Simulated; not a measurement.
## 1T-VSe2 bilayer (AA) in a perpendicular field

Aim: how the 1T-VSe2 bilayer (AA) screens a field along its normal, and what the field does to its bands. A positive field points along +c.

Main program and level: unnamed code; plane-wave DFT, PBE-D3(BJ), built-in PAW, in the first sound run; inputs show where later runs differ.

Report form: the programs' logs are mostly left out.

### 1. The starting structure

The cell holds 6 atoms: 4 Se and 2 V. Its edges and angles: a = 3.330 Å, b = 3.330 Å, c = 51.184 Å, α = 90.0°, β = 90.0°, γ = 120.0°. Regions: layer 1: 1T-VSe2, 3 atoms (2 Se and 1 V); layer 2: 1T-VSe2, 3 atoms (2 Se and 1 V). Vacuum lies along c.

### 2. Relaxing the slab

The starting cell is a guess, so the in-plane lattice and the atoms are relaxed first, with the slab cut off from its images along the normal.

input.yaml

```yaml
crystal:
  lattice:
    - [3.33, 0.0, 0.0]
    - [-1.665, 2.8838645946, 0.0]
    - [0.0, 0.0, 51.183533776]
  atoms:
    - { symbol: Se, position: [0.6666666667, 0.3333333333, 0.4014963111] }
    - { symbol: V, position: [0.0, 0.0, 0.4356065671], spin: 1.0 }
    - { symbol: Se, position: [0.3333333333, 0.6666666667, 0.4697168233] }
    - { symbol: Se, position: [0.6666666667, 0.3333333333, 0.5302831767] }
    - { symbol: V, position: [0.0, 0.0, 0.5643934329], spin: -1.0 }
    - { symbol: Se, position: [0.3333333333, 0.6666666667, 0.5985036889] }
  periodic: [true, true, false]
magnetization:
  spin_polarized: true
kpoints:
  mp_grid: { grid: [12, 12, 1] }
hamiltonian:
  xc: pbe
  dispersion: d3bj
scf:
  occupations: { method: fermi_dirac, width: 0.05 }
  convergence: { dr2_threshold: 1.0e-09 }
relax:
  f_tol: 0.004
  max_steps: 90
  cell: {}
output:
  write_potential: true
  write_density: true
  volumetric_format: npy
```

Started as:

```
$ dft run input.yaml --threads 4 --pin off --max-ram 12288MiB --backend cpu --events-out ev --progress --plain --runs-dir out
```

The job ended after 2.7 min (4 threads of Intel Xeon Platinum 8488C (Sapphire Rapids), shared host; peak memory 1.6 GiB; 11 min of CPU time).

Relaxation path:

| step | energy less that of the first step (eV) | largest force component (eV/Å) | volume (Å³) |
| --- | --- | --- | --- |
| 1 | 0.0000 | 1.7599 | 491.53 |
| 2 | -0.6351 | 0.3823 | 486.59 |
| 3 | -0.7005 | 0.1207 | 479.84 |
| 4 | -0.7066 | 0.1783 | 476.21 |
| 5 | -0.7145 | 0.0345 | 478.11 |
| 6 | -0.7153 | 0.0034 | 478.13 |
| 7 | -0.7153 | 0.0011 | 478.10 |
| 8* | -0.7148 | 0.0011 | 478.10 |

Relaxation steps marked * repeat the geometry before them on a plane-wave basis chosen anew for their cell, so energy and pressure can jump there.

Forces are held to the 6 operations that the run works with; a distortion that breaks them can't arise in this run.

| cell as run | before | after | change |
| --- | --- | --- | --- |
| a (Å) | 3.330 | 3.284 | -1.4 % |
| b (Å) | 3.330 | 3.284 | -1.4 % |

The atoms that moved most (Å, along periodic axes as changes of fractional coordinates times the final cell, across vacuum about the mean position):

| atom | dx | dy | dz | length |
| --- | --- | --- | --- | --- |
| Se1 | 0.000 | 0.000 | 0.445 | 0.445 |
| Se6 | 0.000 | 0.000 | -0.445 | 0.445 |
| V2 | 0.000 | 0.000 | 0.298 | 0.298 |
| V5 | 0.000 | 0.000 | -0.298 | 0.298 |
| Se4 | 0.000 | 0.000 | -0.121 | 0.121 |
| Se3 | 0.000 | 0.000 | 0.121 | 0.121 |

The relaxed structure:

```xyz
6
Lattice="3.2842 0.0000 0.0000 -1.6421 2.8442 0.0000 0.0000 0.0000 51.1835" Properties=species:S:1:pos:R:3
Se    1.6421    0.9481   20.9953
V     0.0000    0.0000   22.5934
Se    0.0000    1.8961   24.1632
Se    1.6421    0.9481   27.0203
V     0.0000    0.0000   28.5901
Se    0.0000    1.8961   30.1882
```

Numbers from this step:

```yaml
energy_at_zero_smearing: -27707.5868 eV
site_moments: -0.02345, 0.3161, -0.01782, 0.01782, -0.3161, 0.02345 μB
```

Site moment by atom:

| atom | site moment (μB) |
| --- | --- |
| Se1 | -0.023 |
| V2 | 0.316 |
| Se3 | -0.018 |
| Se4 | 0.018 |
| V5 | -0.316 |
| Se6 | 0.023 |

The lattice constant a goes from 3.330 to 3.284 Å.

### 3. Atoms held, field 0

A sawtooth potential applies the field, turning back in the middle of the vacuum. With the dipole correction the typed value is the field outside the slab. The induced dipole is small, so the SCF threshold is tight.

The cell differs from the one that the last finished run ended in (c 51.184 → 27.193 Å).

input.yaml

```yaml
crystal:
  lattice:
    - [3.2842107759, 0.0, 0.0]
    - [-1.6421053879, 2.8442099633, 0.0]
    - [0.0, 0.0, 27.1929368732]
  atoms:
    - { symbol: Se, position: [0.6666666667, 0.3333333333, 0.3309682967], spin: -0.02 }
    - { symbol: V, position: [0.0, 0.0, 0.389738855], spin: 0.32 }
    - { symbol: Se, position: [0.3333333333, 0.6666666667, 0.4474654128], spin: -0.02 }
    - { symbol: Se, position: [0.6666666667, 0.3333333333, 0.5525345861], spin: 0.02 }
    - { symbol: V, position: [0.0, 0.0, 0.6102611445], spin: -0.32 }
    - { symbol: Se, position: [0.3333333333, 0.6666666667, 0.6690317033], spin: 0.02 }
magnetization:
  spin_polarized: true
kpoints:
  mp_grid: { grid: [18, 18, 1] }
  band_path:
    path: [[0, 0, 0], [0.5, 0, 0], [0.33333333, 0.33333333, 0], [0, 0, 0]]
    npoints: 16
hamiltonian:
  xc: pbe
  dispersion: d3bj
scf:
  occupations: { method: fermi_dirac, width: 0.05 }
  convergence: { dr2_threshold: 1.0e-10 }
efield:
  axis: 3
  dipole_correction: true
  ramp_position: 0.97
  ramp_width: 0.06
  amplitude: 0
output:
  dos: { projected: true, e_range: [-6, 5] }
  bader: true
  write_potential: true
  write_density: true
  volumetric_format: npy
  elf: true
```

It took 46 s on 4 threads; peak memory 1.5 GiB; 3 min of CPU time.

This step gave:

```yaml
energy_at_zero_smearing: -27707.6010 eV
site_moments: -0.02518, 0.3889, -0.01906, 0.01906, -0.3889, 0.02518 μB
work_function_upper_face: 4.989 eV
dipole_along_the_normal: 9.92e-7 e·Å
```

Running mean over a fixed 2.7 Å (it still follows the layers) of the planar mean; the ramp of the sawtooth is left out. Table of electron's electrostatic potential energy less the Fermi level by z:

| z (Å) | electron's electrostatic potential energy less the Fermi level (eV) |
| --- | --- |
| 3.5 | 4.99 |
| 4.0 | 4.99 |
| 4.5 | 4.99 |
| 5.0 | 4.99 |
| 5.5 | 4.98 |
| 6.0 | 4.94 |
| 6.5 | 4.77 |
| 7.0 | 4.01 |
| 7.5 | 2.37 |
| 8.0 | 0.513 |
| 8.5 | -1.39 |
| 9.0 | -3.55 |
| 9.5 | -5.71 |
| 10.0 | -6.62 |
| 10.5 | -6.80 |
| 11.0 | -6.77 |
| 11.5 | -6.35 |
| 12.0 | -4.59 |
| 12.5 | -2.45 |
| 13.0 | -1.16 |
| 13.5 | -0.871 |
| 14.0 | -0.973 |
| 14.5 | -1.81 |
| 15.0 | -3.72 |
| 15.5 | -5.82 |
| 16.0 | -6.71 |
| 16.5 | -6.80 |
| 17.0 | -6.72 |
| 17.5 | -6.23 |
| 18.0 | -4.45 |
| 18.5 | -2.17 |
| 19.0 | -0.223 |
| 19.5 | 1.67 |
| 20.0 | 3.44 |
| 20.5 | 4.60 |
| 21.0 | 4.90 |
| 21.5 | 4.97 |
| 22.0 | 4.98 |
| 22.5 | 4.99 |
| 23.0 | 4.99 |
| 23.5 | 4.99 |
| 24.0 | 4.99 |

The density of states has structure finer than the step of the table below, so its rows give means over 0.25 eV, whole bins alone (the curve runs from -6 to 1.99 eV). Peaks (eV: height): total -3.240: 12.8, -2.250: 13.8, -2.140: 12.2, 1.000: 15.6, 1.110: 24.0, 1.170: 16.3, 1.500: 15.7; up = down -3.240: 6.41, -2.250: 6.90, -2.140: 6.12, 1.000: 7.78, 1.110: 12.0, 1.170: 8.13, 1.500: 7.86.

Table of density of states by energy, zero at the Fermi level; means over each step; values in states/eV a cell:

| energy (eV) | total | up = down |
| --- | --- | --- |
| -5.75 | 2.15 | 1.07 |
| -5.50 | 2.46 | 1.23 |
| -5.25 | 4.00 | 2.00 |
| -5.00 | 5.68 | 2.84 |
| -4.75 | 5.00 | 2.50 |
| -4.50 | 3.56 | 1.78 |
| -4.25 | 2.91 | 1.46 |
| -4.00 | 3.20 | 1.60 |
| -3.75 | 3.54 | 1.77 |
| -3.50 | 5.11 | 2.55 |
| -3.25 | 6.92 | 3.46 |
| -3.00 | 4.66 | 2.33 |
| -2.75 | 7.45 | 3.73 |
| -2.50 | 7.64 | 3.82 |
| -2.25 | 8.25 | 4.12 |
| -2.00 | 6.79 | 3.40 |
| -1.75 | 3.46 | 1.73 |
| -1.50 | 2.96 | 1.48 |
| -1.25 | 3.66 | 1.83 |
| -1.00 | 2.68 | 1.34 |
| -0.75 | 2.12 | 1.06 |
| -0.50 | 2.81 | 1.41 |
| -0.25 | 4.32 | 2.16 |
| 0.00 | 3.33 | 1.66 |
| 0.25 | 3.81 | 1.91 |
| 0.50 | 2.15 | 1.07 |
| 0.75 | 7.52 | 3.76 |
| 1.00 | 9.99 | 5.00 |
| 1.25 | 6.60 | 3.30 |
| 1.50 | 6.08 | 3.04 |
| 1.75 | 0.288 | 0.144 |

Projected DOS per atom over height of the atomic layer and energy from the Fermi level. Layers: Se V Se Se V Se from below.

Ten even steps from '_' (0.07 states/eV) to '@' (4.08 states/eV), each cell a mean:
```
____________
__==____==__
..@@....@@..
__++____++__
__::____::__
__--____--__
__--____--__
__..____..__
....____....
..__....__..
::........::
::--::::--::
--::::::::--
::..::::..::
::::::::::::
....::::....
..________..
..__....__..
::__....__::
..__----__..
____....____
____....____
```
Columns: height of the atomic layer (Å) from 9 to 18.2 (not evenly spaced); rows upwards: energy from the Fermi level (eV) from -5.96 to 1.96.

Projected DOS per atom, spin up over height of the atomic layer and energy from the Fermi level. Layers: Se V Se Se V Se from below.

Ten even steps from '_' (0.01 states/eV) to '@' (2.07 states/eV), each cell a mean:
```
____________
________@@..
..@@....@@..
..%%..__::__
__::____--__
__::____--__
__==____::__
__..________
....__..__..
........__..
::........::
::--::::--::
::--::::::--
::::::::..::
::::::::::::
....::......
..__....__..
..__....__..
::__..::__--
....----__..
____....____
____....____
```
Columns: height of the atomic layer (Å) from 9 to 18.2 (not evenly spaced); rows upwards: energy from the Fermi level (eV) from -5.96 to 1.96.

Projected DOS per atom, spin down over height of the atomic layer and energy from the Fermi level. Layers: Se V Se Se V Se from below.

Ten even steps from '0' (0.01 states/eV) to '9' (2.07 states/eV), each cell a mean:
```
000000
190000
191191
020181
030020
030020
020040
000010
101011
101111
211112
232232
322232
212222
222222
111211
101101
101101
302102
103311
001100
001100
```
Columns: height of the atomic layer (Å) from 9 to 18.2 (not evenly spaced); rows upwards: energy from the Fermi level (eV) from -5.96 to 1.96.

Deep bands are left out, so band numbers here count from the lowest band kept and differ from the log's. Electronic bands along the path, in eV, zero at the Fermi level; # counts the bands kept:

| point | up #11 | up #12 | up #13 | up #14 | down #11 | down #12 | down #13 | down #14 |
| --- | --- | --- | --- | --- | --- | --- | --- | --- |
| Γ | -0.21 | 0.16 | 0.16 | 0.53 | -0.21 | 0.16 | 0.16 | 0.53 |
| halfway | -1.03 | -0.83 | -0.57 | -0.16 | -1.03 | -0.83 | -0.57 | -0.16 |
| M | -1.04 | -0.99 | -0.81 | -0.59 | -1.04 | -0.99 | -0.81 | -0.59 |
| halfway | -2.55 | -2.27 | 0.01 | 0.39 | -2.55 | -2.27 | 0.01 | 0.39 |
| K | -2.71 | -2.69 | 0.62 | 0.66 | -2.71 | -2.69 | 0.62 | 0.66 |
| halfway | -1.62 | -1.30 | -0.14 | 0.26 | -1.62 | -1.30 | -0.14 | 0.26 |
| Γ | -0.21 | 0.16 | 0.16 | 0.53 | -0.21 | 0.16 | 0.16 | 0.53 |

Site moment by atom:

| atom | site moment (μB) |
| --- | --- |
| Se1 | -0.025 |
| V2 | 0.389 |
| Se3 | -0.019 |
| Se4 | 0.019 |
| V5 | -0.389 |
| Se6 | 0.025 |

Spin density in the ca plane at fractional y = 0.000, with atoms of V within 0.2 Å of it.

Values in e/Å³, 5 rows by 16 columns, each cell a mean:
```
 0.00  0.00  0.00  0.00  0.00  0.00  0.00  0.01  0.12  0.12  0.01  0.00  0.00 -0.01 -0.14 -0.10
 0.00  0.00  0.00  0.00  0.00  0.00  0.00  0.00  0.01  0.01  0.00  0.00  0.00  0.00 -0.01 -0.01
 0.00  0.00  0.00  0.00  0.00  0.00  0.00 -0.01  0.00  0.00 -0.01  0.00  0.00  0.01  0.00  0.00
 0.00  0.00  0.00  0.00  0.00  0.00  0.00  0.00  0.03  0.02  0.00  0.00  0.00  0.00 -0.03 -0.02
 0.00  0.00  0.00  0.00  0.00  0.00  0.00  0.01  0.19  0.18  0.01  0.00  0.00 -0.01 -0.21 -0.15
```
Columns run along c (16.0 Å, from fractional 0.07 to 0.65 of the cell), rows up along a (3.3 Å). Atoms in or near the plane, at fractional coordinates: V at (0.39, 0.00), V at (0.61, 0.00).

Valence density in the ca plane at fractional y = 0.000, with atoms of V within 0.2 Å of it. It is the smooth field of the valence electrons, not physical close to the nuclei.

Values in units of 1e0 e/Å³, 5 rows by 16 columns, each cell a mean:
```
0.0 0.0 0.0 0.0 0.0 0.0 0.1 0.2 3.6 3.4 0.2 0.1 0.1 0.2 4.2 2.8
0.0 0.0 0.0 0.0 0.0 0.0 0.1 0.4 0.4 0.4 0.4 0.1 0.2 0.4 0.4 0.3
0.0 0.0 0.0 0.0 0.0 0.0 0.2 0.5 0.3 0.3 0.5 0.2 0.2 0.5 0.2 0.3
0.0 0.0 0.0 0.0 0.0 0.0 0.1 0.3 0.7 0.7 0.3 0.1 0.1 0.3 0.7 0.6
0.0 0.0 0.0 0.0 0.0 0.0 0.0 0.2 5.4 5.1 0.2 0.0 0.1 0.2 6.3 4.2
```
Columns run along c (16.0 Å, from fractional 0.07 to 0.65 of the cell), rows up along a (3.3 Å). Atoms in or near the plane, at fractional coordinates: V at (0.39, 0.00), V at (0.61, 0.00).

ELF of down spins in the ca plane at fractional y = 0.000, with atoms of V within 0.2 Å of it. It is the smooth field of the valence electrons, not physical close to the nuclei.

Ten even steps from '0' (0.00) to '9' (0.75), each cell a mean:
```
00000000000000000012213899512210000122279972
00000000000000000135542476335531002455336633
00000000000000013578885211478874115788632136
00000000000000125899998423799996127999853358
00000000000000136899998534799996127999864468
00000000000000024789997312589985126899742247
00000000000000001356763233257752013577423324
00000000000000000013322799423320001233269962
00000000000000000001213999611110000122289982
```
Columns run along c (16.0 Å, from fractional 0.07 to 0.65 of the cell), rows up along a (3.3 Å). Atoms in or near the plane, at fractional coordinates: V at (0.39, 0.00), V at (0.61, 0.00).

The work function of the upper face is 4.99 eV.

### 4. Single point, field 0.1 V/Å

input.yaml: that of step 3 with these lines changed.

```diff
@@ -28,8 +28,6 @@
   dipole_correction: true
-  ramp_position: 0.97
-  ramp_width: 0.06
-  amplitude: 0
+  ramp_position: 0.9595
+  ramp_width: 0.0809
+  amplitude: 0.1
 output:
-  dos: { projected: true, e_range: [-6, 5] }
-  bader: true
   write_potential: true
@@ -37,2 +35 @@
   volumetric_format: npy
-  elf: true
```

Run time: 37 s. Hardware: 4 threads; peak memory 1.5 GiB; 2.4 min of CPU time.

The dipole is 0.0592 e·Å.

### 5. Single point, field -0.1 V/Å

input.yaml: that of step 4 with these lines changed.

```diff
@@ -30,3 +30,3 @@
   ramp_width: 0.0809
-  amplitude: 0.1
+  amplitude: -0.1
 output:
```

The job ended after 36 s (4 threads; peak memory 1.4 GiB; 2.3 min of CPU time).

The dipole is -0.0592 e·Å.

### 6. Single point, field 0.5 V/Å

input.yaml: that of step 5 with these lines changed.

```diff
@@ -28,5 +28,5 @@
   dipole_correction: true
-  ramp_position: 0.9595
-  ramp_width: 0.0809
-  amplitude: -0.1
+  ramp_position: 0.8995
+  ramp_width: 0.201
+  amplitude: 0.5
 output:
```

Run time: 39 s. Hardware: 4 threads; peak memory 1.5 GiB; 2.5 min of CPU time.

The dipole is 0.296 e·Å.

### 7. Single point, field -0.3 V/Å

input.yaml: that of step 6 with these lines changed.

```diff
@@ -28,6 +28,8 @@
   dipole_correction: true
-  ramp_position: 0.8995
-  ramp_width: 0.201
-  amplitude: 0.5
+  ramp_position: 0.9569
+  ramp_width: 0.0862
+  amplitude: -0.3
 output:
+  dos: { projected: true, e_range: [-6, 5] }
+  bader: true
   write_potential: true
@@ -35 +37,2 @@
   volumetric_format: npy
+  elf: true
```

Run time: 49 s. Hardware: 4 threads; peak memory 1.5 GiB.

The dipole is -0.178 e·Å.

### 8. Response, atoms held

This step: plane-wave DFT, PBE-D3(BJ), built-in PAW; response to a field along the normal, atoms held.

The dipoles give the slope, and the difference of two potentials shows where the field is screened.

Numbers from this step:

- equivalent conductor thickness p/(ε₀AE): 11.47 Å
- distance between the outer atoms: 9.193 Å

Table of dipole of the cell by applied field:

| applied field (V/Å) | dipole of the cell (e·Å) |
| --- | --- |
| -0.300 | -0.178 |
| -0.100 | -0.0592 |
| 0.000 | 9.9e-7 |
| 0.100 | 0.0592 |
| 0.500 | 0.296 |

Table of total moment by applied field:

| applied field (V/Å) | total moment (μB) |
| --- | --- |
| -0.300 | 0.00239 |
| -0.100 | 8.0e-4 |
| 0.000 | -1.4e-7 |
| 0.100 | -7.9e-4 |
| 0.500 | -0.00416 |

Local field over the applied field, running mean. From the potentials at -0.1 and 0.1 V/Å; running mean over 2.5 Å. The local field over applied field by z:

z (Å), local field over applied field and a bar:
```
      4.5      0.998 ##############################
      5.0      0.995 ##############################
      5.5      0.985 ##############################
      6.0      0.960 #############################
      6.5      0.900 ###########################
      7.0      0.782 #######################
      7.5      0.620 ###################
      8.0      0.444 #############
      8.5      0.270 ########
      9.0      0.131 ####
      9.5      0.056 ##
     10.0      0.027 #
     10.5      0.015 
     11.0      0.014 
     11.5      0.013 
     12.0      0.007 
     12.5      0.003 
     13.0      0.002 
     13.5      0.002 
     14.0      0.002 
     14.5      0.003 
     15.0      0.005 
     15.5      0.011 
     16.0      0.015 
     16.5      0.013 
     17.0      0.021 #
     17.5      0.041 #
     18.0      0.095 ###
     18.5      0.210 ######
     19.0      0.376 ###########
     19.5      0.553 #################
     20.0      0.723 ######################
     20.5      0.862 ##########################
     21.0      0.942 ############################
     21.5      0.978 #############################
     22.0      0.992 ##############################
     22.5      0.997 ##############################
     23.0      0.999 ##############################
```

Electrons, planar mean, per unit field. Induced electron density against z:

| z (Å) | induced electron density (e/Å³ per V/Å) |
| --- | --- |
| 4.5 | 7.6e-6 |
| 5.0 | 2.3e-5 |
| 5.5 | 6.8e-5 |
| 6.0 | 1.9e-4 |
| 6.5 | 5.1e-4 |
| 7.0 | 0.00127 |
| 7.5 | 0.00268 |
| 8.0 | 0.00354 |
| 8.5 | 0.00156 |
| 9.0 | 7.6e-4 |
| 9.5 | 7.1e-4 |
| 10.0 | -6.0e-4 |
| 10.5 | 2.2e-4 |
| 11.0 | -6.0e-5 |
| 11.5 | 2.0e-4 |
| 12.0 | 5.2e-5 |
| 12.5 | -2.8e-5 |
| 13.0 | -7.7e-5 |
| 13.5 | -1.9e-5 |
| 14.0 | 6.7e-5 |
| 14.5 | 4.9e-5 |
| 15.0 | -1.8e-5 |
| 15.5 | -1.2e-4 |
| 16.0 | -2.1e-4 |
| 16.5 | -3.9e-4 |
| 17.0 | 8.7e-4 |
| 17.5 | -2.4e-4 |
| 18.0 | -7.9e-4 |
| 18.5 | -9.9e-4 |
| 19.0 | -0.00306 |
| 19.5 | -0.00324 |
| 20.0 | -0.00174 |
| 20.5 | -7.3e-4 |
| 21.0 | -2.8e-4 |
| 21.5 | -1.0e-4 |
| 22.0 | -3.5e-5 |
| 22.5 | -1.2e-5 |
| 23.0 | -3.8e-6 |

By hand: between -0.1 and 0.1 V/Å the dipole changes by 0.1184 e·Å, a slope of 0.5921 e·Å²/V. A perfect conductor of thickness t has p = ε₀AEt, so t = 180.95 × 0.5921 / 9.341 = 11.47 Å (e/ε₀ = 180.95 V·Å, A in Å²).

The induced dipole is that of a conductor 11.47 Å thick.

### 9. Field on, atoms free, field 0.1 V/Å

This step: plane-wave DFT, PBE-D3(BJ), built-in PAW.

Now the atoms may follow the field. A weak field makes forces of meV/Å to tens of meV/Å, so the force tolerance is set well below the usual one.

input.yaml, the sections that differ from step 7:

```yaml
kpoints:
  mp_grid: { grid: [12, 12, 1] }
efield:
  axis: 3
  dipole_correction: true
  ramp_position: 0.9595
  ramp_width: 0.0809
  amplitude: 0.1
relax:
  f_tol: 0.001
  max_steps: 60
output:
  write_potential: true
  write_density: true
  volumetric_format: npy
# crystal, magnetization, hamiltonian, scf: as in step 7
```

The job ended after 75 s (4 threads; peak memory 1 GiB; 4.9 min of CPU time).

No atom moved by 0.005 Å in the relaxation.

This step gave:

| Item | Value |
| --- | --- |
| energy at zero smearing | -27707.5920 eV |
| total moment | -0.02176 μB |
| site moments | -0.02305, 0.3063, -0.01740, 0.01828, -0.3263, 0.02384 μB |
| dipole along the normal | 0.05935 e·Å |

The relaxation took 4 steps and lowered the energy by 1.1e-6 eV; the largest force on the free atoms ends at 9.2e-4 eV/Å.

The dipole is 0.0594 e·Å.

### 10. Field on, atoms free, field -0.1 V/Å

The opposite sign, again from the field-free geometry; the difference of the two cancels what relaxes without a field.

input.yaml: that of step 9 with these lines changed.

```diff
@@ -27,3 +27,3 @@
   ramp_width: 0.0809
-  amplitude: 0.1
+  amplitude: -0.1
 relax:
```

Elapsed: 2.6 min, on 4 threads; peak memory 1.7 GiB.

No atom moved by 0.005 Å in the relaxation.

This step gave:

| Property | Result |
| --- | --- |
| total moment | 0.02174 μB |
| site moments | -0.02384, 0.3263, -0.01828, 0.01740, -0.3063, 0.02305 μB |
| dipole along the normal | -0.05936 e·Å |

The relaxation took 4 steps and lowered the energy by 1.1e-6 eV; the largest force on the free atoms ends at 9.2e-4 eV/Å.

The dipole is -0.0594 e·Å.

(Continued in part 2 of 2.)

[Logs are printed without paths, hosts, clocks, repeated set-up lines and the standing remarks that a program may print on its own settings, such as how far it seeks lower states.]

[Hosts, paths, dates, database ids (printed as entryN), source tags and the programs' standing remarks are cut or masked in the printed files.]

[Maps of the electrostatic potential energy from the program leave out the sawtooth potential of an applied field or a dipole correction, so their vacuum need not be flat; planar profiles and work functions include it.]
